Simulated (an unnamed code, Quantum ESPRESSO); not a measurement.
# Ga2SSe, 1 layer: response to a perpendicular field, part 2 of 6

Aim: how Ga2SSe, 1 layer screens a field along its normal, and what the field does to its bands.

Quantum ESPRESSO 7.5; plane-wave DFT, RPBE, GBRV ultrasoft pseudopotentials made under PBE; geometry and cross-check by the unnamed code with PAW datasets.

So far: The structure; Geometry from the unnamed code.

## (3) SCF with pw.x: no field

The zero-field run is the reference. tefield and dipfield are on already, so that all runs share k-points and boundary.

Level of this step: plane-wave DFT, RPBE, GBRV ultrasoft pseudopotentials made under PBE (Quantum ESPRESSO 7.5). input_dft overrides the functional of the files.

f0.in

```
&control
  prefix = 'f0'
  outdir = './out'
  pseudo_dir = './pseudo'
  calculation = 'scf'
  tprnfor = .true.
  tefield = .true.
  dipfield = .true.
/
&system
  ibrav = 0
  nat = 4
  ntyp = 3
  ecutwfc = 40
  ecutrho = 200
  input_dft = 'rpbe'
  occupations = 'smearing'
  smearing = 'fd'
  degauss = 0.004
  edir = 3
  emaxpos = 0.97
  eopreg = 0.04
  eamp = 0.0
/
&electrons
  conv_thr = 1e-09
  mixing_beta = 0.4
  electron_maxstep = 120
  mixing_mode = 'plain'
/
ATOMIC_SPECIES
  Se  78.9710  se_pbe_v1.uspp.F.UPF
  Ga  69.7230  ga_pbe_v1.4.uspp.F.UPF
  S   32.0600  s_pbe_v1.4.uspp.F.UPF
CELL_PARAMETERS angstrom
  3.72138678049363 -0.00000000000000 0.00000000000000
  -1.86069339024682 3.22281548921507 0.00000000000000
  0.00000000000000 0.00000000000000 21.47967529860000
ATOMIC_POSITIONS crystal
  Se  0.333333333333 0.666666666667 0.392157510541
  Ga  -0.000000000000 -0.000000000000 0.448568821005
  Ga  -0.000000000000 -0.000000000000 0.563530160454
  S   0.333333333333 0.666666666667 0.612006337900
K_POINTS automatic
  12 12 1 0 0 0
```

Command:

```bash
$ OMP_NUM_THREADS=1 mpirun -n 4 pw.x -nk 4 -in f0.in > f0.out
```

Log:

```text
Program PWSCF v.7.5 starts
[citation notice left out]

     Parallel version (MPI & OpenMP), running on       4 processor cores
     Number of MPI processes:                 4
     Threads/MPI process:                     1

     MPI processes distributed on     1 nodes
[...]
Current dimensions of program PWSCF are:
     Max number of different atomic species (ntypx) = 10
     Max number of k-points (npk) =  40000
     Max angular momentum in pseudopotentials (lmaxx) =  4
     Presently no symmetry can be used with electric field

     IMPORTANT: XC functional enforced from input :
     Exchange-correlation= RPBE
                           (   1   4  44   4   0   0   0)
     Any further DFT definition will be discarded
     Please, verify this is what you really want

     K-points division:     npool     =       4
     Subspace diagonalization in iterative solution of the eigenvalue problem:
     a serial algorithm will be used

     G-vector sticks info
     --------------------
     sticks:   dense  smooth     PW     G-vecs:    dense   smooth      PW
     Sum         673     547    169                83043    59425   10929

     Using Slab Decomposition

     bravais-lattice index     =            0
     lattice parameter (alat)  =       7.0324  a.u.
     unit-cell volume          =    1738.4595 (a.u.)^3
     number of atoms/cell      =            4
     number of atomic types    =            3
     number of electrons       =        50.00
     number of Kohn-Sham states=           30
     kinetic-energy cutoff     =      40.0000  Ry
     charge density cutoff     =     200.0000  Ry
     scf convergence threshold =      1.0E-09
     mixing beta               =       0.4000
     number of iterations used =            8  plain     mixing
     Exchange-correlation= RPBE
                           (   1   4  44   4   0   0   0)

     celldm(1)=   7.032402  celldm(2)=   0.000000  celldm(3)=   0.000000
     celldm(4)=   0.000000  celldm(5)=   0.000000  celldm(6)=   0.000000

     crystal axes: (cart. coord. in units of alat)
               a(1) = (   1.000000  -0.000000   0.000000 )
               a(2) = (  -0.500000   0.866025   0.000000 )
               a(3) = (   0.000000   0.000000   5.771955 )

     reciprocal axes: (cart. coord. in units 2 pi/alat)
               b(1) = (  1.000000  0.577350 -0.000000 )
               b(2) = (  0.000000  1.154701 -0.000000 )
               b(3) = ( -0.000000 -0.000000  0.173252 )

     PseudoPot. # 1 for Se read from file:
     ./pseudo/se_pbe_v1.uspp.F.UPF
     Pseudo is Ultrasoft + core correction, Zval =  6.0
     Generated by new atomic code, or converted to UPF format
     Using radial grid of  877 points,  6 beta functions with:
                l(1) =   0
                l(2) =   0
                l(3) =   1
                l(4) =   1
                l(5) =   2
                l(6) =   2
     Q(r) pseudized with  8 coefficients,  rinner =    1.300   1.300   1.300
                                                       1.300   1.300

     PseudoPot. # 2 for Ga read from file:
     ./pseudo/ga_pbe_v1.4.uspp.F.UPF
     Pseudo is Ultrasoft + core correction, Zval = 19.0
     Generated by new atomic code, or converted to UPF format
     Using radial grid of  871 points,  6 beta functions with:
                l(1) =   0
                l(2) =   0
                l(3) =   1
                l(4) =   1
                l(5) =   2
                l(6) =   2
     Q(r) pseudized with  8 coefficients,  rinner =    1.250   1.250   1.250
                                                       1.250   1.250

     PseudoPot. # 3 for S  read from file:
     ./pseudo/s_pbe_v1.4.uspp.F.UPF
     Pseudo is Ultrasoft + core correction, Zval =  6.0
     Generated by new atomic code, or converted to UPF format
     Using radial grid of  907 points,  6 beta functions with:
                l(1) =   0
                l(2) =   0
                l(3) =   1
                l(4) =   1
                l(5) =   2
                l(6) =   2
     Q(r) pseudized with  8 coefficients,  rinner =    1.300   1.300   1.300
                                                       1.300   1.300

     atomic species   valence    mass     pseudopotential
     Se                6.00    78.97100     Se( 1.00)
     Ga               19.00    69.72300     Ga( 1.00)
     S                 6.00    32.06000     S ( 1.00)

     No symmetry found

   Cartesian axes

     site n.     atom                  positions (alat units)
         1        Se     tau(   1) = (  -0.0000000   0.5773503   2.2635153  )
         2        Ga     tau(   2) = (   0.0000000   0.0000000   2.5891188  )
         3        Ga     tau(   3) = (   0.0000000   0.0000000   3.2526705  )
         4        S      tau(   4) = (  -0.0000000   0.5773503   3.5324728  )

     number of k points=    74  Fermi-Dirac smearing, width (Ry)=  0.0040
                       cart. coord. in units 2pi/alat
        k(    1) = (   0.0000000   0.0000000   0.0000000), wk =   0.0138889
        k(    2) = (   0.0000000   0.0962250   0.0000000), wk =   0.0277778
        k(    3) = (   0.0000000   0.1924501   0.0000000), wk =   0.0277778
        k(    4) = (   0.0000000   0.2886751   0.0000000), wk =   0.0277778
        k(    5) = (   0.0000000   0.3849002   0.0000000), wk =   0.0277778
        k(    6) = (   0.0000000   0.4811252   0.0000000), wk =   0.0277778
        k(    7) = (   0.0000000  -0.5773503   0.0000000), wk =   0.0138889
        k(    8) = (   0.0833333   0.0481125   0.0000000), wk =   0.0277778
        k(    9) = (   0.0833333   0.1443376   0.0000000), wk =   0.0277778
        k(   10) = (   0.0833333   0.2405626   0.0000000), wk =   0.0277778
[...]
k(   74) = (  -0.5000000  -0.8660254   0.0000000), wk =   0.0138889

     Dense  grid:    83043 G-vectors     FFT dimensions: (  32,  32, 192)

     Smooth grid:    59425 G-vectors     FFT dimensions: (  30,  30, 180)

     Initial potential from superposition of free atoms

     starting charge      47.9999, renormalised to      50.0000

     negative rho (up, down):  2.591E-03 0.000E+00

     Adding external electric field

     Computed dipole along edir(3) :
        Dipole                0.0804 Ry au,          0.2042 Debye
        Dipole field          0.0006 Ry au,

        Potential amp.       -0.0453 Ry
        Total length         38.9671 bohr

     Starting wfcs are   32 randomized atomic wfcs

[...]
iteration #  4     ecut=    40.00 Ry     beta= 0.40
[...]
negative rho (up, down):  6.531E-04 0.000E+00

[...]
Dipole               -0.1657 Ry au,         -0.4212 Debye
[...]
total energy              =    -898.87232160 Ry
     estimated scf accuracy    <       0.02262669 Ry

     iteration #  5     ecut=    40.00 Ry     beta= 0.40
[...]
negative rho (up, down):  5.774E-04 0.000E+00

[...]
Dipole               -0.0405 Ry au,         -0.1030 Debye
[...]
total energy              =    -898.87303436 Ry
     estimated scf accuracy    <       0.03529300 Ry

     iteration #  6     ecut=    40.00 Ry     beta= 0.40
[...]
negative rho (up, down):  5.248E-04 0.000E+00

[...]
Dipole               -0.0358 Ry au,         -0.0910 Debye
[...]
total energy              =    -898.87567605 Ry
     estimated scf accuracy    <       0.00489931 Ry

     iteration #  7     ecut=    40.00 Ry     beta= 0.40
[...]
negative rho (up, down):  4.954E-04 0.000E+00

[...]
Dipole               -0.0341 Ry au,         -0.0868 Debye
[...]
total energy              =    -898.87607121 Ry
     estimated scf accuracy    <       0.00043478 Ry

     iteration #  8     ecut=    40.00 Ry     beta= 0.40
[...]
negative rho (up, down):  4.782E-04 0.000E+00

[...]
Dipole               -0.0346 Ry au,         -0.0878 Debye
[...]
total energy              =    -898.87621524 Ry
     estimated scf accuracy    <       0.00002551 Ry

     iteration #  9     ecut=    40.00 Ry     beta= 0.40
[...]
negative rho (up, down):  4.679E-04 0.000E+00

[...]
Dipole               -0.0346 Ry au,         -0.0880 Debye
[...]
total energy              =    -898.87622405 Ry
     estimated scf accuracy    <       0.00001258 Ry

     iteration # 10     ecut=    40.00 Ry     beta= 0.40
[...]
negative rho (up, down):  4.616E-04 0.000E+00

[...]
Dipole               -0.0346 Ry au,         -0.0880 Debye
[...]
total energy              =    -898.87622636 Ry
     estimated scf accuracy    <       0.00000072 Ry

     iteration # 11     ecut=    40.00 Ry     beta= 0.40
[...]
negative rho (up, down):  4.578E-04 0.000E+00

[...]
Dipole               -0.0346 Ry au,         -0.0879 Debye
[...]
total energy              =    -898.87622664 Ry
     estimated scf accuracy    <       0.00000005 Ry

     iteration # 12     ecut=    40.00 Ry     beta= 0.40
[...]
negative rho (up, down):  4.555E-04 0.000E+00

[...]
Dipole               -0.0346 Ry au,         -0.0880 Debye
[...]
total energy              =    -898.87622666 Ry
     estimated scf accuracy    <          7.3E-09 Ry

     iteration # 13     ecut=    40.00 Ry     beta= 0.40
[...]
negative rho (up, down):  4.521E-04 0.000E+00

[...]
Dipole               -0.0346 Ry au,         -0.0880 Debye
[...]
End of self-consistent calculation

          k = 0.0000 0.0000 0.0000 (  7407 PWs)   bands (ev):

   -95.3992 -95.3992 -95.3585 -95.2342 -95.2342 -95.1852 -15.8917 -15.7974
   -15.7974 -15.7250 -15.7250 -15.6095 -15.6095 -15.5302 -15.4992 -15.4992
   -14.7985 -14.5353  -7.4945  -4.8332  -2.7610  -2.7610  -1.8325  -1.8325
    -1.6870   0.5316   1.7111   3.4009   3.4009   4.7462

          k = 0.0000 0.0962 0.0000 (  7367 PWs)   bands (ev):

   -95.3991 -95.3991 -95.3585 -95.2341 -95.2341 -95.1852 -15.8962 -15.8094
   -15.7949 -15.7289 -15.7244 -15.6365 -15.6064 -15.5280 -15.4995 -15.4868
   -14.7137 -14.4636  -7.4563  -4.8442  -3.1888  -2.8534  -2.3999  -1.9478
    -1.6113   0.9339   2.1215   3.0890   3.5303   3.8083

          k = 0.0000 0.1925 0.0000 (  7382 PWs)   bands (ev):

   -95.3992 -95.3991 -95.3585 -95.2342 -95.2342 -95.1851 -15.9154 -15.8281
   -15.7886 -15.7423 -15.7223 -15.6824 -15.5979 -15.5298 -15.5005 -15.4623
   -14.4833 -14.2616  -7.3761  -5.0233  -3.9256  -3.3242  -3.0875  -2.2328
    -1.5949   1.4901   2.0645   3.3283   3.8073   3.8717

          k = 0.0000 0.2887 0.0000 (  7424 PWs)   bands (ev):

   -95.3994 -95.3992 -95.3586 -95.2344 -95.2342 -95.1852 -15.9494 -15.8349
   -15.7816 -15.7717 -15.7177 -15.7109 -15.5864 -15.5340 -15.5016 -15.4395
   -14.1536 -13.9650  -7.3827  -5.6605  -4.5523  -3.7088  -3.3731  -2.5694
    -1.7272   1.3968   1.6480   3.6503   3.8728   4.0154

          k = 0.0000 0.3849 0.0000 (  7412 PWs)   bands (ev):

   -95.3995 -95.3992 -95.3585 -95.2345 -95.2342 -95.1851 -15.9829 -15.8343
   -15.8047 -15.7766 -15.7229 -15.7109 -15.5752 -15.5383 -15.5024 -15.4220
   -13.7847 -13.6316  -7.6489  -6.4569  -4.8384  -3.6289  -3.5952  -2.8632
    -2.0738   1.0385   1.3529   3.3975   3.5954   4.0684

          k = 0.0000 0.4811 0.0000 (  7418 PWs)   bands (ev):

   -95.3995 -95.3992 -95.3585 -95.2345 -95.2342 -95.1851 -16.0057 -15.8325
   -15.8271 -15.7742 -15.7286 -15.7047 -15.5673 -15.5415 -15.5026 -15.4109
   -13.4722 -13.3520  -8.0425  -7.0743  -4.6977  -3.8013  -3.4096  -3.0580
    -2.5380   0.8538   1.1062   3.0556   3.3223   4.0431

[...]
the Fermi energy is    -0.4483 ev

!    total energy              =    -898.87622666 Ry
     estimated scf accuracy    <          5.5E-10 Ry
     smearing contrib. (-TS)   =      -0.00000000 Ry
     internal energy E=F+TS    =    -898.87622666 Ry

     The total energy is F=E-TS. E is the sum of the following terms:
     one-electron contribution =   -3466.16078280 Ry
     hartree contribution      =    1735.03776337 Ry
     xc contribution           =    -135.57246261 Ry
     ewald contribution        =     967.81924672 Ry
     electric field correction =       0.00000866 Ry

     convergence has been achieved in  13 iterations

     negative rho (up, down):  4.521E-04 0.000E+00

     Forces acting on atoms (cartesian axes, Ry/au):

     atom    1 type  1   force =     0.00000012    0.00000028   -0.00762055
     atom    2 type  2   force =     0.00000036   -0.00000104    0.00093126
     atom    3 type  2   force =    -0.00000055    0.00000042    0.00107521
     atom    4 type  3   force =     0.00000007    0.00000033    0.00561408

     Total force =     0.009572     Total SCF correction =     0.000181

[...]
=------------------------------------------------------------------------------=
   JOB DONE.
=------------------------------------------------------------------------------=
[...]
[key lines of the parts left out:]
Dipole field         -0.0003 Ry au,
```

Hardware: 4 MPI ranks of Arm Neoverse N1, shared host.

Numbers from this step:

```
free energy                          : -12229.8341 eV
Fermi energy                         : -0.4483 eV
dipole along the normal              : -0.01832 e·Å
valence top, on the run's zero       : -1.583 eV
conduction bottom, on the run's zero : 0.5316 eV
gap by band count                    : 2.115 eV
```

The run needed 13 iterations to bring the estimated error under 1e-09 Ry; the largest force on any atom, held or free, is 0.20 eV/Å.

## (4) Electrostatic potential

The vacuum level is read from the electrostatic potential (plot_num = 11), averaged over planes.

f0.pot.in

```
&inputpp
  prefix = 'f0'
  outdir = './out'
  filplot = 'f0.pot.dat'
  plot_num = 11
/
```

Command:

```bash
$ OMP_NUM_THREADS=1 mpirun -n 4 pp.x -in f0.pot.in > f0.pot.out
```

Hardware: 4 MPI ranks.

This step gave:

- slope of the potential above: 3.22e-5 eV/Å
- upper vacuum line continued to the top atoms, over the valence top: 6.073 eV
- slope of the potential below: -3.60e-5 eV/Å
- lower vacuum line continued to the bottom atoms, over the valence top: 5.797 eV
- vacuum level at the upper face over the valence top of the mesh: 6.073 eV
- vacuum level at the lower face over the valence top of the mesh: 5.797 eV

The vacuum is flat to 0.1 meV/Å, so its level is well defined. Inside the slab the curve depends on the local part of the pseudopotentials; only the vacuum level has a meaning of its own.

(Continued in part 3 of 6.)

[Logs are printed without paths, hosts, clocks, repeated set-up lines and the standing remarks that a program may print on its own settings, such as how far it seeks lower states.]

[Hosts, paths, dates, database ids (printed as entryN), source tags and the programs' standing remarks are cut or masked in the printed files.]

[Maps of the electrostatic potential energy from the unnamed code leave out the sawtooth potential of an applied field or a dipole correction, so their vacuum need not be flat; planar profiles and work functions include it.]
